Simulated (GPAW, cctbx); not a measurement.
## Bonding in BaS as X-rays see it

Aim: compute the bonding part of the density of BaS, find which reflections carry it, and see how it biases an ordinary refinement.

The structure was built from the rock-salt structure type, with a starting volume within about 10 % of a database entry's, and then relaxed; it need not be the stable form. All numbers below are calculated.

**1. Find the equilibrium geometry**

The density hangs on the geometry, so cell and atoms are relaxed first, with the symmetry held. The cutoff is set higher than for the density because stress converges slowly with plane waves.

Settings: GPAW 26.7.0, PBE, 570 eV, 4×4×4 k-points, Fermi–Dirac width 0.05 eV, BFGS to 0.03 eV/Å.

```text
cell
1.0
     0.000000000    3.073075311    3.073075311
     3.073075311    0.000000000    3.073075311
     3.073075311    3.073075311    0.000000000
Ba S
1 1
Direct
0.000000000 0.000000000 0.000000000
0.500000000 0.500000000 0.500000000
```

```console
$ OMP_NUM_THREADS=1 mpirun -n 4 gpaw python run.py > gpaw.log
```

```text
BFGS:    0       -9.961151        1.501028
BFGS:    1      -10.045725        1.120371
BFGS:    2      -10.164123        0.154144
BFGS:    3      -10.166806        0.019673
cell  4.5565 4.5565 4.5565  60.00 60.00 60.00
volume 66.895 A^3, largest force 0.000 eV/A, largest stress 0.09 GPa
```

The cell moved far, while the k-mesh and basis were chosen for the start, so the final shape may be somewhat biased.

After 3 steps the volume has changed by +15.3 % and the energy by -0.206 eV; the largest stress left is 0.09 GPa. It took 10 s on 4 cores of Arm Neoverse V1 (shared host), peak memory 0.75 GiB.

Relaxed structure: Fm-3m (no. 225), a = 6.4439 Å, b = 6.4439 Å, c = 6.4439 Å, α = 90.00°, β = 90.00°, γ = 90.00°.

```csv
atom,mult.,x,y,z
Ba1,4,0,0,0
S1,4,1/2,0,0
```

**2. Density and charge transfer**

X-rays see the whole electron density, so the PAW density is rebuilt with its core regions. Subtracting spherical free atoms from the same code cancels the cores and leaves the deformation density Δρ, the part due to bonding.

Settings: PBE, 450 eV, 5×5×5 k-points, Fermi–Dirac width 0.05 eV; primitive cell of 2 atoms.

```console
$ OMP_NUM_THREADS=1 mpirun -n 4 gpaw python run.py > gpaw.log
```

```text
|iter:   1|       0s |  -10.603284 | -0.31 |       |
|iter:   2|       1s |  -10.504256 | -2.01 | -1.02 |
|iter:   3|       1s |  -10.157524 | -1.19 | -1.07 |
...
|iter:   7|       2s |  -10.163432c| -5.83 | -3.30 |
|iter:   8|       2s |  -10.163434c| -7.08 | -3.79 |
|iter:   9|       2s |  -10.163434c| -8.00c| -4.54c|
```

```text
grid (48, 48, 48)  electrons 72.000  moved by bonding 0.560 e
deformation density beyond 0.5 A of the nuclei: max 0.052, min -0.029 e/A^3
atom        x       y       z   Voronoi charge  moment
Ba1    0.0000  0.0000  0.0000      0.301       0.00
S 2    0.5000  0.5000  0.5000     -0.301       0.00
mean inner potential of superposed free atoms 15.931 V
total magnetic moment 0.000 muB
```

Deformation density in a plane through the shortest contact of the Ba atom at the origin, in 0.01 e/Å³ (clipped at ±99); x from -1.6 to 4.8 Å, y from 2.4 down to -2.4 Å:

```text
  0   2   4   4   4   5   3   1  -1   0   1   1   1   1  -1   0
 -2   0   2   4   4   3   1  -1  -2  -1   0   1   1  -1  -2  -2
 -2  -1   0   1   2   1  -1  -2  -2  -1   1   2   2   0  -1  -2
 -2  -2  -1   1   2   0  -1  -2  -1   1   3   4   4   2   0  -1
  0  -1   1   1   0   1   0  -1   1   3   5   4   4   4   2   0
  1   1   1  -2   .  -2   1   1   2   5   2   .  -2   4   4   1
  2   2  -1   .   .  -3   2   1   3   5  -1   .   .   3   5   2
  1   1   1  -2   .  -2   1   1   2   5   2   .  -2   4   4   1
  0  -1   1   1   0   1   0  -1   1   3   5   4   4   4   2   0
 -2  -2  -1   1   2   0  -1  -2  -1   1   3   4   4   2   0  -1
 -2  -1   0   1   2   1  -1  -2  -2  -1   1   2   2   0  -1  -2
 -2   0   2   4   4   3   1  -1  -2  -1   0   2   1  -1  -2  -2
  0   2   4   5   4   5   3   1  -1   0   1   1   1   1  -1   0
```

Atoms in or within 0.15 Å of the plane: Ba (0.0, 0.0), S (3.2, 0.0) Å. Dots mark points within about 0.45 Å of a nucleus; large values next to them are atomic features.

S gains most (-0.30 e) and Ba loses most (+0.30 e), as electronegativity suggests. Such charges fall far short of formal ones, since overlapping free atoms already put density on their neighbours. Along the shortest contact from the Ba atom at the map's origin, Ba–S at 3.22 Å, Δρ is +0.02 e/Å³ at the midpoint and highest, +0.05, 2.26 Å from Ba (points within 0.5 Å of a nucleus left out): little sits at the middle, as in a polar contact, whose build-up shifts to the more electronegative atom. Point values carry grid noise of about 0.01 e/Å³. The run needed 9 iterations, 5.1 s.

**3. From the density to structure factors**

The Fourier components of Δρ, added to those of the free atoms, give the static X-ray structure factors; the Mott–Bethe relation turns them into the Fourier components V of the potential that fast electrons feel.

```text
static structure factors of the conventional cell: F in electrons, V (Mott-Bethe) in volts
   h  k  l      d  |F| table  |F| free   |F| DFT   change   |V| free  |V| DFT  change %
   1  1  1  3.7204   143.111   143.195   142.303   -0.892     3.984    4.196      5.3
   0  2  0  3.2220   239.703   239.791   241.230    1.439     8.573    8.317     -3.0
   0  2  2  2.2783   215.805   215.977   215.757   -0.220     6.404    6.423      0.3
   1  3  1  1.9429   124.902   124.963   125.257    0.294     2.266    2.247     -0.8
   2  2  2  1.8602   199.585   199.793   199.197   -0.597     5.228    5.264      0.7
   0  4  0  1.6110   187.707   187.851   187.587   -0.264     4.452    4.464      0.3
   1  3  3  1.4783   112.485   112.506   112.574    0.068     1.778    1.775     -0.1
   0  4  2  1.4409   178.484   178.538   178.280   -0.258     3.893    3.902      0.2
   2  4  2  1.3154   170.964   170.939   170.755   -0.184     3.469    3.475      0.2
   3  3  3  1.2401   103.482   103.467   103.491    0.024     1.489    1.489     -0.0
   1  5  1  1.2401   103.482   103.467   103.466   -0.001     1.489    1.489      0.0
   0  4  4  1.1391   159.003   158.907   158.888   -0.019     2.869    2.870      0.0
   1  5  3  1.0892    96.450    96.470    96.481    0.011     1.291    1.291     -0.0
   2  4  4  1.0740   154.010   153.918   153.936    0.018     2.649    2.649     -0.0
```

The largest X-ray change is +1.44 e on 020, 0.6 % of |F|. For electrons V goes as (Z − F)/g², so a change of F counts against Z − F, which is small at low angle and wherever the atoms' terms cancel: |V| of 111 moves by +5.3 % (3.98 to 4.20 V) against -0.6 % in |F|. The last three rows change by 0.02 e or less, against 1.44 e at the top: the effect is concentrated at low angle. The tabulated Hartree–Fock atoms differ from the free DFT atoms by up to 0.21 e, so the choice of reference atom matters too.

**4. The functional ladder**

The same geometry is run with other functionals, to see whether the bonding signal is larger than the spread between approximations. Free atoms are LDA for LDA and PBE otherwise, meta-GGAs and hybrids keep PBE cores; hybrids take a coarser mesh, so PBE is repeated on it.

| run | ΔF 020 (e) | ΔF 111 (e) | ΔF 222 (e) | q(S) (e) | moved (e) | time |
| --- | --- | --- | --- | --- | --- | --- |
| PBE | +1.439 | -0.892 | -0.597 | -0.301 | 0.560 | 5.1 s |
| LDA | +1.322 | -0.833 | -0.581 | -0.283 | 0.526 | 4.8 s |
| RPBE | +1.536 | -0.930 | -0.629 | -0.318 | 0.612 | 5.3 s |
| r2SCAN | +1.421 | -1.012 | -0.672 | -0.337 | 0.604 | 19 s |
| HSE06 3×3×3 | +1.452 | -1.032 | -0.655 | -0.342 | 0.600 | 1.8 min |
| PBE 3×3×3 | +1.462 | -0.912 | -0.600 | -0.307 | 0.568 | 4.6 s |
| PBE 300 eV | +1.437 | -0.889 | -0.598 | -0.300 | 0.558 | 4.5 s |
| PBE 650 eV | +1.441 | -0.892 | -0.593 | -0.301 | 0.563 | 5.9 s |
| PBE 2×2×2 | +1.583 | -1.036 | -0.607 | -0.342 | 0.608 | 4.5 s |
| PBE width 1.2 (unsound) | +1.062 | -0.546 | -0.499 | -0.179 | 0.430 | 13 s |

At the base's settings ΔF(020) spans +1.322 to +1.536 e, a spread of 15 % of the PBE value; over the three listed reflections the spread is at most 20 %, so sign and size hold across the functionals. Like for like on the coarse mesh, ΔF(020) goes from +1.462 e (PBE) to +1.452 e (HSE06), at 23 times the time; the mesh alone moves PBE by +0.023 e. The run marked unsound (smearing far too wide) misses ΔF(020) by 0.377 e. The hybrid runs use crystal symmetry and a single coarse mesh, with no separate check of either. Times are from shared hosts.

**5. Refining ordinary atoms against data with bonding**

Routine crystallography fits spherical atoms. To see the bias, intensities are simulated from tabulated atoms plus the DFT change ΔF, so that bonding alone can misfit (2228 reflections of the full sphere, merged to the counts below, to 0.5 Å, 1.5 % proportional noise plus counting noise, assumed isotropic U as listed, Δρ smeared by the mean U) and refined with cctbx over different ranges.

```csv
range,data,R1,GooF,U Ba1 (true 0.0067),U S1 (true 0.0104),largest shift (Å),"Δρ max, min (e/Å³)"
all data,83,0.0020,1.01,0.0067,0.0103,0.0000,"0.10, -0.11"
"low resolution, d > 0.84",23,0.0020,1.09,0.0067,0.0103,0.0000,"0.06, -0.08"
"high order, d < 0.75",52,0.0019,0.96,0.0067,0.0104,0.0000,"0.09, -0.06"
"occupancies free, d > 0.7",38,0.0020,1.01,0.0067,0.0100,0.0000,"0.06, -0.08"
```

With all data GooF is 1.01, so at this noise the bonding hardly shows; the top residual peak, near noise level, lies 1.44 Å from Ba and 1.78 Å from S. No U is off by more than 3 s.u. at low resolution. Symmetry fixes every coordinate, so the shifts are zero by construction. With Ba1 held at 1 and the scale free, the other occupancies refine to S1 0.995(0.003), within three s.u. of full.

**6. Answer**

Bonding moves 0.56 e in the primitive cell of BaS and changes the structure factors of the conventional cell in the table above by at most 1.44 e (020, 0.6 %), and among reflections above 2 % of the strongest by up to 0.6 % (111). The shortest bond, Ba–S, has Δρ = +0.02 e/Å³ at its midpoint, low for a shared bond; with the charge transfer this is a polar contact. At the base's settings ΔF(020) spans +1.322 to +1.536 e, a spread of 15 % of the PBE value; over the three listed reflections the spread is at most 20 %, so sign and size hold across the functionals. With all data GooF is 1.01, so at this noise the bonding hardly shows. Limits: static density, frozen cores, no spin–orbit coupling.

[Outputs are excerpts: Python notices, other lines and further rows are left out; steps that failed or that the build refused (PBEsol, TPSS) are not shown.]

[Logs are printed without paths, hosts, clocks, repeated set-up lines and the standing remarks that a program may print on its own settings, such as how far it seeks lower states.]
